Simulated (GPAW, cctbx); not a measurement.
# Bonding in OsO2 as X-rays see it

Question: by how much does bonding change the X-ray structure factors of OsO2, how firmly does DFT give the change, and what does a routine refinement make of it?

The structure was built from the rutile structure type, with a starting volume within about 10 % of a database entry's, and then relaxed; it need not be the stable form. All numbers below are calculated.

## 1. Find the equilibrium geometry

The density hangs on the geometry, so cell and atoms are relaxed first, with the symmetry held. The cutoff is set higher than for the density because stress converges slowly with plane waves.

Settings: GPAW 26.7.0, PBE, 900 eV, 5×3×3 k-points (along the axes of the calculation cell), Fermi–Dirac width 0.05 eV, BFGS to 0.03 eV/Å.

```text
cell
1.0
     0.000000000    0.000000000    3.154343635
     4.779308539    0.000000000    0.000000000
     0.000000000    4.779308539    0.000000000
Os O
2 4
Direct
0.000000000 0.000000000 0.000000000
0.500000000 0.500000000 0.500000000
0.000000000 0.304000000 0.304000000
0.000000000 0.696000000 0.696000000
0.500000000 0.196000000 0.804000000
0.500000000 0.804000000 0.196000000
```

```console
$ OMP_NUM_THREADS=1 mpirun -n 4 gpaw python run.py > gpaw.log
```

```text
BFGS:    0      -48.156879        1.734700
BFGS:    1      -48.262182        1.577641
BFGS:    2      -48.642515        0.501596
BFGS:    3      -48.667575        0.432904
...
BFGS:    9      -48.782954        0.125422
BFGS:   10      -48.785590        0.038568
BFGS:   11      -48.785917        0.000803
cell  3.1972 4.5004 4.5004  90.00 90.00 90.00
volume 64.754 A^3, largest force 0.000 eV/A, largest stress 0.01 GPa
```

After 11 steps the volume has changed by -10.1 % and the energy by -0.629 eV; the largest stress left is 0.01 GPa. It took 71 s on 4 cores of Intel(R) Xeon(R) 6975P-C (Granite Rapids) (shared host), peak memory 1.1 GiB.

Relaxed structure: P4_2/mnm (no. 136), a = 4.5004 Å, b = 4.5004 Å, c = 3.1972 Å, α = 90.00°, β = 90.00°, γ = 90.00°.

| atom | mult. | x | y | z |
| --- | --- | --- | --- | --- |
| Os1 | 2 | 0 | 0 | 0 |
| O1 | 4 | 0.3089 | 0.3089 | 0 |

## 2. The all-electron density

X-rays see the whole electron density, so the PAW density is rebuilt with its core regions. Subtracting spherical free atoms from the same code cancels the cores and leaves the deformation density Δρ, the part due to bonding.

Settings: PBE, 550 eV, 6×4×4 k-points (along the axes of the calculation cell), Fermi–Dirac width 0.05 eV; primitive cell of 6 atoms.

```console
$ OMP_NUM_THREADS=1 mpirun -n 4 gpaw python run.py > gpaw.log
```

```text
|iter:   1|       0s |  -51.589746 | +0.24 |       |
|iter:   2|       1s |  -50.375286 | -1.58 | -0.97 |
|iter:   3|       1s |  -48.022739 | -0.79 | -1.04 |
...
|iter:  10|       5s |  -48.003784c| -6.03 | -3.81 |
|iter:  11|       6s |  -48.003781c| -7.35 | -4.56c|
|iter:  12|       6s |  -48.003780c| -7.54c| -5.06c|
```

```text
grid (36, 50, 50)  electrons 184.000  moved by bonding 1.748 e
deformation density beyond 0.5 A of the nuclei: max 0.623, min -0.683 e/A^3
atom        x       y       z   Voronoi charge  moment
Os1    0.0000  0.0000  0.0000      0.279       0.00
Os2    0.5000  0.5000  0.5000      0.279       0.00
O 3    0.0000  0.3089  0.3089     -0.139       0.00
O 4    0.0000  0.6911  0.6911     -0.139       0.00
O 5    0.5000  0.1911  0.8089     -0.139       0.00
O 6    0.5000  0.8089  0.1911     -0.139       0.00
mean inner potential of superposed free atoms 23.570 V
total magnetic moment 0.000 muB
```

Deformation density in a plane through the shortest contact of the Os atom at the origin, in 0.01 e/Å³ (clipped at ±99); x from -1.6 to 3.6 Å, y from 2.4 down to -2.4 Å:

```text
 -2  -2   1   5   .   .   7   2  -1  -2  -2  -1   4  11  16   9
 -2  -1   2   8   .   .   8   2  -1  -2  -2  -2   5  13  18  11
 -3  -2   1   8  16   .  12   3  -2  -2  -3  -3  -3  -4  -4  -4
 -2  -3  -2   4  11  12   6  -1  -3  -3  -2  -2  -5  -5   0  -6
  2  -1  -5  -8 -25 -32 -11  -6  -2   1   3   8   4  -2   0  -1
 10  10  -7  -8 -11   .  -2 -11   7  12   .  16  12   0  -4   3
  .  22 -14 -55   .   . -44 -29  14  23   .   .   6  -1  -5   0
 10  10  -7  -8 -11   .  -2 -11   7  12   .  16  12   0  -4   3
  2  -1  -5  -8 -25 -32 -11  -6  -2   1   3   8   4  -2   0  -1
 -2  -3  -2   4  11  12   6  -1  -3  -3  -2  -2  -5  -5   0  -6
 -3  -2   1   8  16   .  12   3  -2  -2  -3  -3  -3  -4  -4  -4
 -2  -1   2   8   .   .   8   2  -1  -2  -2  -2   5  13  18  11
 -2  -2   1   5   .   .   7   2  -1  -2  -2  -1   4  11  16   9
```

Atoms in or within 0.15 Å of the plane: Os (0.0, 0.0), O (2.0, 0.0), O (0.0, 2.0), O (0.0, -2.0) Å. Dots mark points within about 0.45 Å of a nucleus; large values next to them are atomic features.

O gains most (-0.14 e) and Os loses most (+0.28 e), as electronegativity suggests. Such charges fall far short of formal ones, since overlapping free atoms already put density on their neighbours. Along the shortest contact from the Os atom at the map's origin, Os–O at 1.97 Å, Δρ is -0.04 e/Å³ at the midpoint and highest, +0.28, 1.39 Å from Os (points within 0.5 Å of a nucleus left out): density leaves the middle of this contact. At the midpoints of other shortest contacts it is -0.05 (O–O, 2.43 Å) and -0.06 (Os–Os, 3.20 Å) e/Å³. Point values carry grid noise of about 0.01 e/Å³. The run needed 12 iterations, 12 s.

## 3. From the density to structure factors

The Fourier components of Δρ, added to those of the free atoms, give the static X-ray structure factors; the Mott–Bethe relation turns them into the Fourier components V of the potential that fast electrons feel.

```text
static structure factors of the conventional cell: F in electrons, V (Mott-Bethe) in volts
   h  k  l      d  |F| table  |F| free   |F| DFT   change   |V| free  |V| DFT  change %
   1  1  0  3.1823   138.399   138.346   138.391    0.045    12.792   12.760     -0.2
   1  0  1  2.6064   121.362   121.356   121.016   -0.341     9.166    9.330      1.8
   1  1  1  2.2555    18.286    18.172    18.751    0.579     3.470    3.261     -6.0
   2  0  0  2.2502   109.640   109.618   109.010   -0.607     6.726    6.943      3.2
   2  1  0  2.0126    12.159    12.093    12.670    0.576     2.304    2.139     -7.2
   2  1  1  1.7033   119.450   119.216   119.263    0.047     8.487    8.478     -0.1
   0  0  2  1.5986   128.069   127.821   128.170    0.349    10.162   10.099     -0.6
   2  2  0  1.5911   120.683   120.453   120.697    0.244     8.777    8.733     -0.5
   1  1  2  1.4285   109.275   109.109   109.076   -0.032     6.801    6.805      0.1
   2  2  1  1.4245     6.334     6.335     6.239   -0.095     1.183    1.197      1.2
   3  1  0  1.4232   102.770   102.605   102.560   -0.045     5.593    5.600      0.1
   3  0  1  1.3581   116.955   116.834   116.867    0.034     8.335    8.330     -0.1
   2  0  2  1.3032    93.882    93.761    93.592   -0.170     4.162    4.182      0.5
   3  1  1  1.3002     5.201     5.211     5.342    0.131     0.960    0.945     -1.6
```

The largest X-ray change is -0.61 e on 200, 0.6 % of |F|. For electrons V goes as (Z − F)/g², so a change of F counts against Z − F, which is small at low angle and wherever the atoms' terms cancel: |V| of 210 moves by -7.2 % (2.30 to 2.14 V) against +4.8 % in |F|. The tabulated Hartree–Fock atoms differ from the free DFT atoms by up to 0.25 e, so the choice of reference atom matters too.

## 4. The functional ladder

The same geometry is run with other functionals, to see whether the bonding signal is larger than the spread between approximations. Free atoms are LDA for LDA and PBE otherwise. Any other changed setting is in the row's label.

```
   run  ΔF 200 (e)  ΔF 111 (e)  ΔF 210 (e)  q(O) (e)  moved (e)  time
   PBE      -0.607      +0.579      +0.576    -0.139      1.748  12 s
   LDA      -0.575      +0.533      +0.533    -0.140      1.651  11 s
revPBE      -0.614      +0.593      +0.588    -0.137      1.775  12 s
```

At the base's settings ΔF(200) spans -0.614 to -0.575 e, a spread of 6 % of the PBE value; over the three listed reflections the spread is at most 10 %, so sign and size hold across the functionals. Times are from shared hosts.

## 5. Refining ordinary atoms against data with bonding

Routine crystallography fits spherical atoms. To see the bias, intensities are simulated from tabulated atoms plus the DFT change ΔF, so that bonding alone can misfit (1958 reflections of the full sphere, merged to the counts below, to 0.5 Å, 0.5 % proportional noise plus counting noise, assumed isotropic U as listed, Δρ smeared by the mean U) and refined with cctbx over different ranges.

```
                    range  data      R1  GooF  U Os1 (true 0.0026)  U O1 (true 0.0054)  largest shift (Å)  Δρ max, min (e/Å³)
                 all data   167  0.0029  1.57               0.0026              0.0053             0.0003         0.71, -0.49
 low resolution, d > 0.84    42  0.0033  2.36               0.0027              0.0056             0.0002         0.26, -0.34
     high order, d < 0.75   110  0.0026  1.12               0.0026              0.0053             0.0003         0.35, -0.33
occupancies free, d > 0.7    66  0.0030  1.95               0.0027              0.0065             0.0003         0.44, -0.41
```

With all data GooF is 1.57, so the misfit of spherical atoms stands above the noise; the top residual peak lies 0.64 Å from Os and 1.70 Å from O. No U is off by more than 3 s.u. at low resolution. With Os1 held at 1 and the scale free, the other occupancies refine to O1 1.029(0.009), on sites that are all full: they absorb part of the misfit, and only ratios to the fixed site mean anything.

## 6. Answer

Bonding moves 1.75 e in the primitive cell of OsO2 and changes the structure factors of the conventional cell in the table above by at most 0.61 e (200, 0.6 %), and among reflections above 2 % of the strongest by up to 4.8 % (210). The shortest bond, Os–O, has Δρ = -0.04 e/Å³ at its midpoint, a depletion. At the base's settings ΔF(200) spans -0.614 to -0.575 e, a spread of 6 % of the PBE value; over the three listed reflections the spread is at most 10 %, so sign and size hold across the functionals. With all data GooF is 1.57, so the misfit of spherical atoms stands above the noise. Limits: static density, frozen cores, no spin–orbit coupling.

[Outputs are excerpts: Python notices, other lines and further rows are left out; steps that failed or that the build refused (PBEsol, TPSS) are not shown.]

[Logs are printed without paths, hosts, clocks, repeated set-up lines and the standing remarks that a program may print on its own settings, such as how far it seeks lower states.]
